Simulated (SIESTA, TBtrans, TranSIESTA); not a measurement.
**Green-function transport: Au(111) with the stacking steps - + - + -**

Aim: how much does the transmission of Au(111) with the stacking steps - + - + - hang on the level of theory, and what does each level cost? The current runs along the third cell vector; the first and last atoms are layers of the leads.

Method: PBE, numerical atomic orbitals (DZP), PseudoDojo norm-conserving files converted to PSML; other levels are named step by step, in the first sound run; inputs show where later runs differ, in SIESTA 5.4.2, TranSIESTA 5.4.2 and TBtrans 5.4.2.

## Step 1: Starting point

The cell holds 18 atoms: 18 Au. Cell: a = 2.949 Å, b = 2.949 Å, c = 43.336 Å, α = 90.0°, β = 90.0°, γ = 60.0°. Regions: left electrode layer, 3 atoms (3 Au); scattering region, 12 atoms (12 Au); right electrode layer, 3 atoms (3 Au). The structure's axis is c.

Structure file:

```xyz
18
Lattice="2.9486 0.0000 0.0000 1.4743 2.5536 0.0000 0.0000 0.0000 43.3359" Properties=species:S:1:pos:R:3 pbc="T T T"
Au    0.0000    0.0000    1.2038
Au    1.4743    0.8512    3.6113
Au    2.9486    1.7024    6.0189
Au    0.0000    0.0000    8.4264
Au    1.4743    0.8512   10.8340
Au    2.9486    1.7024   13.2415
Au    1.4743    0.8512   15.6491
Au    2.9486    1.7024   18.0566
Au    1.4743    0.8512   20.4642
Au    2.9486    1.7024   22.8717
Au    1.4743    0.8512   25.2793
Au    2.9486    1.7024   27.6868
Au    0.0000    0.0000   30.0944
Au    1.4743    0.8512   32.5019
Au    2.9486    1.7024   34.9095
Au    0.0000    0.0000   37.3170
Au    1.4743    0.8512   39.7246
Au    2.9486    1.7024   42.1321
```

## Step 2: The electrode

First the electrode alone: a periodic run of one principal layer, saved for the self-energies. Its Fermi level is the reference for all that follows.

ELEC.fdf reads:

```
SystemLabel ELEC
NumberOfAtoms 3
NumberOfSpecies 1
%block ChemicalSpeciesLabel
  1 79 Au
%endblock ChemicalSpeciesLabel
LatticeConstant 1.0 Ang
%block LatticeVectors
  2.948635 0.000000 0.000000
  1.474318 2.553593 0.000000
  0.000000 0.000000 7.222652
%endblock LatticeVectors
AtomicCoordinatesFormat Ang
%block AtomicCoordinatesAndAtomicSpecies
  0.000000 0.000000 1.203775 1
  1.474318 0.851198 3.611326 1
  2.948635 1.702395 6.018877 1
%endblock AtomicCoordinatesAndAtomicSpecies
XC.Functional GGA
XC.Authors PBE
PAO.BasisSize DZP
PAO.EnergyShift 0.01 Ry
PAO.SplitNorm 0.15
Mesh.Cutoff 300 Ry
ElectronicTemperature 300 K
Spin non-polarized
MaxSCFIterations 200
SCF.MustConverge true
SCF.DM.Tolerance 0.0001
SCF.H.Tolerance 0.001 eV
SCF.Mixer.Method Pulay
SCF.Mixer.Weight 0.05
SCF.Mixer.History 10
WriteMullikenPop 1
%block kgrid.MonkhorstPack
  10 0 0 0.0
  0 10 0 0.0
  0 0 14 0.0
%endblock kgrid.MonkhorstPack
Diag.ParallelOverK true
TS.HS.Save true
TS.DE.Save true
```

The run is started by

```sh
$ OMP_NUM_THREADS=1 mpirun -n 4 siesta ELEC.fdf > dzp.lead.out
```

Output:

```text
[set-up: chosen lines alone; mixer, timer, moment and ruler lines and repeats of a warning are left out throughout]
                           *  WELCOME TO SIESTA  *
reinit: Reading from file ELEC.fdf
reinit: System Label: ELEC
Semicore shell(s) with  8 electrons included in the valence for Au
%block PAO.Basis                 # Define Basis set
# WARNING: This information might be incomplete!
Au                    5                    # Species label, number of l-shells
 n=5   0   1                         # n, l, Nzeta
   2.437
   1.000
 n=6   0   2                         # n, l, Nzeta
   6.130      4.444
   1.000      1.000
 n=5   1   1                         # n, l, Nzeta
   2.867
   1.000
 n=6   1   1                         # n, l, Nzeta
   6.130
   1.000
 n=5   2   2                         # n, l, Nzeta
   4.668      3.122
   1.000      1.000
%endblock PAO.Basis
siesta: System type = bulk
initatomlists: Number of atoms, orbitals, and projectors:      3    57    75
redata: Spin configuration                          = none
redata: Mesh Cutoff                                 =   300.0000 Ry
redata: Max. number of SCF Iter                     =      200
Total number of electrons:    57.000000
siesta: k-grid: Number of k-points = 760
Attempting to read DM from file... Failed...
InitMesh: MESH = 30 x 30 x 80 = 72000
InitMesh: Mesh cutoff (required, used) =   300.000   339.069 Ry
[...]
iscf     Eharris(eV)        E_KS(eV)     FreeEng(eV)     dDmax    Ef(eV) dHmax(eV)
   scf:    1   -12069.544115   -12084.332703   -12084.337711  1.795386  0.643170 12.004225
   scf:    2   -12088.711014   -12086.561812   -12086.566583  0.102107  0.366677 10.622071
   scf:    3   -12097.850610   -12094.424525   -12094.426389  0.656159 -1.478472  0.139268
   scf:    4   -12094.395032   -12094.412785   -12094.414698  0.021450 -1.556364  0.293186
   scf:    5   -12094.431413   -12094.425797   -12094.427629  0.021847 -1.604208  0.020069
   scf:    6   -12094.425604   -12094.425710   -12094.427544  0.001255 -1.597349  0.022590
   scf:    7   -12094.425961   -12094.425860   -12094.427696  0.001782 -1.590698  0.007348
mix: Pulay -- inversion failed, > SVD [rank/size] 3 / 6
   scf:    8   -12094.425867   -12094.425864   -12094.427700  0.000396 -1.591829  0.000375
   scf:    9   -12094.425864   -12094.425864   -12094.427700  0.000023 -1.591833  0.000225
SCF Convergence by DM+H criterion
max |DM_out - DM_in|         :     0.0000228935
max |H_out - H_in|      (eV) :     0.0002246150
SCF cycle converged after 9 iterations
[...]
siesta: E_KS(eV) =           -12094.4259
[...]
Max    0.007491    constrained
[...]
siesta: Final energy (eV):
siesta:  Band Struct. =   -1877.687338
siesta:       Kinetic =    3465.732818
siesta:       Hartree =    2219.929076
siesta:         Edftu =       0.000000
siesta:       Eso     =       0.000000
siesta:    Ext. field =       0.000000
siesta:         Exch. =   -2001.146018
siesta:         Corr. =    -123.742737
siesta:     Bulk bias =       0.000000
siesta:   Exch.-corr. =   -2124.888755
siesta:  Ion-electron =   -8258.581048
siesta:       Ion-ion =   -7396.617955
siesta:       Ekinion =       0.000000
siesta: D3 dispersion =       0.000000
siesta:         Total =  -12094.425864
siesta:         Fermi =      -1.591833
[...]
WARNING: BASIS_ENTHALPY and BASIS_HARRIS_ENTHALPY files are deprecated. They will be removed in future releases.
[...]
Mulliken Atomic Populations:
Atom #   charge [q] valence [e]  Species
     1    -0.000013   19.000013  Au
     2     0.000027   18.999973  Au
     3    -0.000013   19.000013  Au
--------------------
 Total    -0.000000
[...]
Job completed
Job completed
```

Run time: 7.2 s. Hardware: 4 MPI ranks of Arm Neoverse V1, shared host; peak memory 0.63 GiB.

This step gave:

* free energy: -12094.4277 eV
* Fermi energy: -1.592 eV
* orbitals: 57
* largest coupling past the next principal layer: 0 eV

SIESTA lists orbital radii in bohr. The longest on the lead's atoms, 6.13 bohr, is 3.24 Å, so two such orbitals overlap up to 6.49 Å; the nearest atoms of layers two apart are 9.78 Å apart. The projectors of the pseudopotentials let the Hamiltonian reach a little farther than the overlap.

The open system couples each principal layer to its neighbours alone. The stored Hamiltonian has no element past the next layer.

## Step 3: Self-consistent junction, 0 V, case PBE, DZP

This step: PBE, numerical atomic orbitals (DZP), PseudoDojo norm-conserving files converted to PSML; open system by non-equilibrium Green functions (TranSIESTA 5.4.2).

Now the junction itself. A periodic cycle gives a start, then the density is found from Green functions with open boundaries, summed on a complex contour that starts below the deepest valence shell.

DEV.fdf reads:

```
SystemLabel DEV
NumberOfAtoms 18
NumberOfSpecies 1
%block ChemicalSpeciesLabel
  1 79 Au
%endblock ChemicalSpeciesLabel
LatticeConstant 1.0 Ang
%block LatticeVectors
  2.948635 0.000000 0.000000
  1.474318 2.553593 0.000000
  0.000000 0.000000 43.335911
%endblock LatticeVectors
AtomicCoordinatesFormat Ang
%block AtomicCoordinatesAndAtomicSpecies
  0.000000 0.000000 1.203775 1
  1.474318 0.851198 3.611326 1
  2.948635 1.702395 6.018877 1
  0.000000 0.000000 8.426427 1
  1.474318 0.851198 10.833978 1
  2.948635 1.702395 13.241528 1
  1.474318 0.851198 15.649079 1
  2.948635 1.702395 18.056630 1
  1.474318 0.851198 20.464180 1
  2.948635 1.702395 22.871731 1
  1.474318 0.851198 25.279282 1
  2.948635 1.702395 27.686832 1
  0.000000 0.000000 30.094383 1
  1.474318 0.851198 32.501933 1
  2.948635 1.702395 34.909484 1
  0.000000 0.000000 37.317035 1
  1.474318 0.851198 39.724585 1
  2.948635 1.702395 42.132136 1
%endblock AtomicCoordinatesAndAtomicSpecies
XC.Functional GGA
XC.Authors PBE
PAO.BasisSize DZP
PAO.EnergyShift 0.01 Ry
PAO.SplitNorm 0.15
Mesh.Cutoff 300 Ry
ElectronicTemperature 300 K
Spin non-polarized
MaxSCFIterations 200
SCF.MustConverge true
SCF.DM.Tolerance 0.002
SCF.H.Tolerance 0.03 eV
TS.SCF.DM.Tolerance 0.0001
TS.SCF.H.Tolerance 2.205e-04 Ry
SCF.Mixer.Method Pulay
SCF.Mixer.Weight 0.05
SCF.Mixer.History 10
WriteMullikenPop 1
%block kgrid.MonkhorstPack
  10 0 0 0.0
  0 10 0 0.0
  0 0 2 0.0
%endblock kgrid.MonkhorstPack
%block TS.Elecs
  Left
  Right
%endblock TS.Elecs
%block TS.Elec.Left
  HS ELEC.TSHS
  DM-init bulk
  chemical-potential Left
  semi-inf-direction -A3
  electrode-position 1
  bulk true
  Eta 0.0001 eV
  Out-of-core true
  tbt.Out-of-core false
%endblock TS.Elec.Left
%block TS.Elec.Right
  HS ELEC.TSHS
  DM-init bulk
  chemical-potential Right
  semi-inf-direction +A3
  electrode-position end -1
  bulk true
  Eta 0.0001 eV
  Out-of-core true
  tbt.Out-of-core false
%endblock TS.Elec.Right
%block TS.ChemPots
  Left
  Right
%endblock TS.ChemPots
%block TS.ChemPot.Left
  mu V/2
  contour.eq
    begin
      C-Left
      T-Left
    end
%endblock TS.ChemPot.Left
%block TS.Contour.C-Left
  part circle
  from -130.0 eV + V/2 to -10 kT + V/2
  points 40
  method g-legendre
%endblock TS.Contour.C-Left
%block TS.Contour.T-Left
  part tail
  from prev to inf
  points 10
  method g-fermi
%endblock TS.Contour.T-Left
%block TS.ChemPot.Right
  mu -V/2
  contour.eq
    begin
      C-Right
      T-Right
    end
%endblock TS.ChemPot.Right
%block TS.Contour.C-Right
  part circle
  from -130.0 eV - V/2 to -10 kT - V/2
  points 40
  method g-legendre
%endblock TS.Contour.C-Right
%block TS.Contour.T-Right
  part tail
  from prev to inf
  points 10
  method g-fermi
%endblock TS.Contour.T-Right
TS.Elecs.Neglect.Principal true
TS.Contours.Eq.Pole 2.5 eV
%block TS.Contours.nEq
  neq
%endblock TS.Contours.nEq
%block TS.Contour.nEq.neq
  part line
  from -|V|/2 - 5 kT to |V|/2 + 5 kT
  delta 0.02 eV
  method mid-rule
%endblock TS.Contour.nEq.neq
Diag.ParallelOverK true
SaveElectrostaticPotential true
DM.UseSaveDM true
SolutionMethod transiesta
TS.Voltage 0 eV
TS.SCF.dQ.Converge false
TS.Contours.nEq.Eta 0.005 eV
```

The run is started by

```sh
$ OMP_NUM_THREADS=1 mpirun -n 4 siesta DEV.fdf > dzp.scf0.out
```

Output:

```text
[set-up: chosen lines alone; mixer, timer, moment and ruler lines and repeats of a warning are left out throughout]
                           *  WELCOME TO SIESTA  *
reinit: Reading from file DEV.fdf
reinit: System Label: DEV
Semicore shell(s) with  8 electrons included in the valence for Au
# WARNING: This information might be incomplete!
siesta: System type = bulk
initatomlists: Number of atoms, orbitals, and projectors:     18   342   450
redata: Spin configuration                          = none
redata: Mesh Cutoff                                 =   300.0000 Ry
redata: Max. number of SCF Iter                     =      200
Total number of electrons:   342.000000
siesta: k-grid: Number of k-points = 116
Electrode: Left has very few k-points in the semi-infinite direction, at least 20 is recommended.
ts: Voltage                                         =    0.0000 Volts
ts: Electronic temperature                          =  300.000000 K
ts: Solution method                                 =    BTD
ts:           >> Electrodes <<
ts: >> Left
ts:   Semi-infinite direction for electrode         = negative wrt. E3
ts:   Chemical shift                                =    0.000000 eV
ts:   Electronic temperature                        =  300.000000 K
ts:   Bulk H, S in electrode region                 =    T
ts: >> Right
ts:   Semi-infinite direction for electrode         = positive wrt. E3
ts:   Chemical shift                                =    0.000000 eV
ts:   Electronic temperature                        =  300.000000 K
ts:   Bulk H, S in electrode region                 =    T
ts:            >> Residual contour <<
ts:    Number of poles                              =   16
ts:          >> Equilibrium contour <<
 Left principal cell is perfect!
 Right principal cell is perfect!
Attempting to read DM, EDM from TSDE file... Failed...
Attempting to read DM from file... Failed...
transiesta: Initialization run using siesta
InitMesh: MESH = 30 x 30 x 480 = 432000
InitMesh: Mesh cutoff (required, used) =   300.000   339.069 Ry
[...]
iscf     Eharris(eV)        E_KS(eV)     FreeEng(eV)     dDmax    Ef(eV) dHmax(eV)
   scf:    1   -72410.959225   -72503.883408   -72503.912448  1.832584  0.624293 23.833376
   scf:    2   -72021.406707   -72360.172908   -72360.179355  0.255283  0.811139262.532475
   scf:    3   -72536.154686   -72460.045690   -72460.060539  0.083574  0.469779165.996525
   scf:    4   -72471.142098   -72519.747979   -72519.768253  0.192765 -0.074874 45.583282
   scf:    5   -72056.724921   -72367.409327   -72367.422354  0.802989 -3.418071280.039286
   scf:    6   -72587.596165   -72492.706726   -72492.718740  0.193888 -3.054170170.938259
   scf:    7   -72499.123929   -72495.933597   -72495.945725  0.005922 -3.042860167.190667
   scf:    8   -72488.192810   -72492.088646   -72492.100637  0.006540 -3.059080171.725414
   scf:    9   -72539.884989   -72517.283695   -72517.297078  0.044098 -2.972188139.566703
   scf:   10   -72568.713870   -72546.174015   -72546.188363  0.059822 -2.919206 89.753023
   scf:   11   -72556.961066   -72551.817505   -72551.830911  0.018565 -2.923548 76.190389
   scf:   12   -72569.510510   -72562.250673   -72562.263116  0.045119 -2.852336 40.432252
   scf:   13   -72567.103818   -72566.393049   -72566.406669  0.054311 -2.716730  3.859764
   scf:   14   -72563.666149   -72565.588823   -72565.604060  0.029659 -2.661812 18.410162
   scf:   15   -72566.426385   -72566.171927   -72566.186739  0.019837 -2.723327  7.067666
   scf:   16   -72547.153249   -72559.271048   -72559.287298  0.068270 -2.577649 53.631301
   scf:   17   -72562.707866   -72561.056659   -72561.072974  0.020385 -2.596599 46.905003
   scf:   18   -72564.333939   -72562.777035   -72562.793267  0.015206 -2.618017 38.840330
   scf:   19   -72566.374438   -72564.829178   -72564.844310  0.036208 -2.638593 26.108121
   scf:   20   -72567.022482   -72566.301716   -72566.315793  0.030100 -2.732121  8.585571
   scf:   21   -72566.498426   -72566.468792   -72566.482383  0.013576 -2.775302  1.522754
   scf:   22   -72566.410312   -72566.460845   -72566.474393  0.007819 -2.814153  2.782500
   scf:   23   -72566.482576   -72566.473429   -72566.487090  0.005651 -2.817918  1.766369
   scf:   24   -72566.482282   -72566.478696   -72566.492440  0.002983 -2.824412  1.021906
[... further lines left out ...]
ts-q:   227.612    56.579     0.429    56.579     0.431  0.518E-01
[...]
iscf     Eharris(eV)        E_KS(eV)     FreeEng(eV)     dDmax    Ef(eV) dHmax(eV)
ts-scf:    1   -79896.740216   -79896.422158   -79896.422158  0.009107 -2.851667  0.841836
ts-q:   227.526    56.579     0.421    56.579     0.414 -0.595E-01
ts-scf:    2   -79895.115314   -79895.895940   -79895.895940  0.023888 -2.851667  2.752879
ts-q:   227.550    56.579     0.418    56.579     0.424 -0.286E-01
ts-scf:    3   -79896.131224   -79896.042494   -79896.042494  0.014623 -2.851667  2.094105
ts-q:   227.580    56.579     0.424    56.579     0.424  0.699E-02
ts-scf:    4   -79896.371278   -79896.198257   -79896.198257  0.008910 -2.851667  0.161166
ts-q:   227.577    56.579     0.424    56.579     0.424  0.361E-02
ts-scf:    5   -79896.181762   -79896.192337   -79896.192337  0.000541 -2.851667  0.165370
ts-q:   227.578    56.579     0.423    56.579     0.423  0.396E-02
ts-scf:    6   -79896.177000   -79896.184511   -79896.184511  0.000656 -2.851667  0.043579
ts-q:   227.578    56.579     0.423    56.579     0.423  0.316E-02
ts-scf:    7   -79896.168384   -79896.176955   -79896.176955  0.000258 -2.851667  0.019622
ts-q:   227.578    56.579     0.423    56.579     0.423  0.263E-02
ts-scf:    8   -79896.158277   -79896.167956   -79896.167956  0.000252 -2.851667  0.013645
ts-q:   227.578    56.579     0.423    56.579     0.423  0.245E-02
ts-scf:    9   -79896.156551   -79896.162368   -79896.162368  0.000196 -2.851667  0.010341
ts-q:   227.578    56.579     0.423    56.579     0.422  0.221E-02
ts-scf:   10   -79896.156325   -79896.159497   -79896.159497  0.000191 -2.851667  0.006105
ts-q:   227.578    56.579     0.423    56.579     0.422  0.244E-02
ts-scf:   11   -79896.160995   -79896.160103   -79896.160103  0.000073 -2.851667  0.004766
ts-q:   227.578    56.579     0.423    56.579     0.422  0.234E-02
ts-scf:   12   -79896.159284   -79896.159754   -79896.159754  0.000080 -2.851667  0.002421
SCF Convergence by DM+H criterion
max |DM_out - DM_in|         :     0.0000803000
max |H_out - H_in|      (eV) :     0.0024210219
     Q(TS) - Q(dev)          :     0.0023410827
SCF cycle converged after 12 iterations
[...]
siesta: E_KS(eV) =           -72566.5310
[...]
Max    0.049536    constrained
[...]
Max    0.049536    constrained
[...]
transiesta: Charge distribution, target =    342.00000
Total charge                  [Q]  :    342.00234
Device                        [D]  :    227.57794
Left                          [E1] :    56.57919
Left                 / device [C1] :     0.42273
Right                         [E2] :    56.57919
Right                / device [C2] :     0.42249
Other                         [O]  :      0.42081
Excess charge                [dQ]  :  2.34108E-03
[...]
siesta: Final energy (eV):
siesta:  Band Struct. =  -11696.749315
siesta:       Kinetic =   20795.104788
siesta:       Hartree =   12889.678340
siesta:         Edftu =       0.000000
siesta:       Eso     =       0.000000
siesta:    Ext. field =       0.000000
siesta:         Exch. =  -12007.067008
siesta:         Corr. =    -742.451717
siesta:     Bulk bias =       0.000000
siesta:   Exch.-corr. =  -12749.518725
siesta:  Ion-electron =  -49122.766395
siesta:       Ion-ion =  -44379.028993
siesta:       Ekinion =       0.000000
siesta: D3 dispersion =       0.000000
siesta:         Total =  -72566.530986
ts:         E-dN  =       0.000000
ts:     Band Stru =   -7795.976669
ts:       Kinetic =   13870.075189
ts:      Ion-elec =  -49527.365564
ts:         Total =  -79896.159754
siesta:         Fermi =      -2.851667
siesta: Atomic forces (eV/Ang):
siesta:      1   -0.000000    0.000000    0.008075
siesta:      2   -0.000002   -0.000001    0.015356
siesta:      3    0.000001    0.000001    0.012199
siesta:      4   -0.000000   -0.000000   -0.010645
siesta:      5   -0.000002   -0.000001   -0.036746
siesta:      6   -0.000003   -0.000001   -0.049536
siesta:      7    0.000004    0.000002    0.011816
siesta:      8   -0.000003   -0.000001    0.004187
siesta:      9    0.000003    0.000002   -0.012154
siesta:     10   -0.000004   -0.000002    0.004064
siesta:     11    0.000003    0.000001    0.041107
siesta:     12    0.000001    0.000001    0.028613
siesta:     13   -0.000000    0.000000    0.006240
siesta:     14   -0.000002   -0.000001   -0.003314
siesta:     15    0.000001    0.000001    0.025282
siesta:     16   -0.000000   -0.000000   -0.021061
siesta:     17   -0.000002   -0.000001   -0.015400
siesta:     18    0.000001    0.000001   -0.008073
siesta: ----------------------------------------
siesta:    Tot   -0.000003   -0.000001    0.000011
[...]
WARNING: BASIS_ENTHALPY and BASIS_HARRIS_ENTHALPY files are deprecated. They will be removed in future releases.
[...]
Mulliken Atomic Populations:
Atom #   charge [q] valence [e]  Species
     1    -0.000013   19.000013  Au
     2     0.000003   18.999997  Au
     3    -0.000946   19.000946  Au
     4     0.000280   18.999720  Au
     5     0.006248   18.993752  Au
     6    -0.006348   19.006348  Au
     7    -0.000122   19.000122  Au
     8    -0.000127   19.000127  Au
     9    -0.000194   19.000194  Au
    10    -0.000138   19.000138  Au
    11    -0.006246   19.006246  Au
    12     0.006197   18.993803  Au
    13    -0.000290   19.000290  Au
    14    -0.000179   19.000179  Au
    15     0.000372   18.999628  Au
    16    -0.000830   19.000830  Au
    17     0.000005   18.999995  Au
    18    -0.000013   19.000013  Au
--------------------
 Total    -0.002341
[...]
Job completed
Job completed
```

Wall time 3.5 min (4 MPI ranks); peak memory 0.88 GiB.

Numbers from this step:

```
orbitals                         : 342
excess charge of the open region : 0.00234 e
```

The open region is not held to a fixed charge; it ends 0.0023 electron over neutrality, which is small.

(Continued in part 2 of 4.)

[Logs are printed without paths, hosts, clocks, repeated set-up lines and the standing remarks that a program may print on its own settings, such as how far it seeks lower states.]

[Hosts, paths, dates, database ids (printed as entryN), source tags and the programs' standing remarks are cut or masked in the printed files.]

[The hand estimate by Mott's formula is printed only where it lies within 25 % of the full integral.]
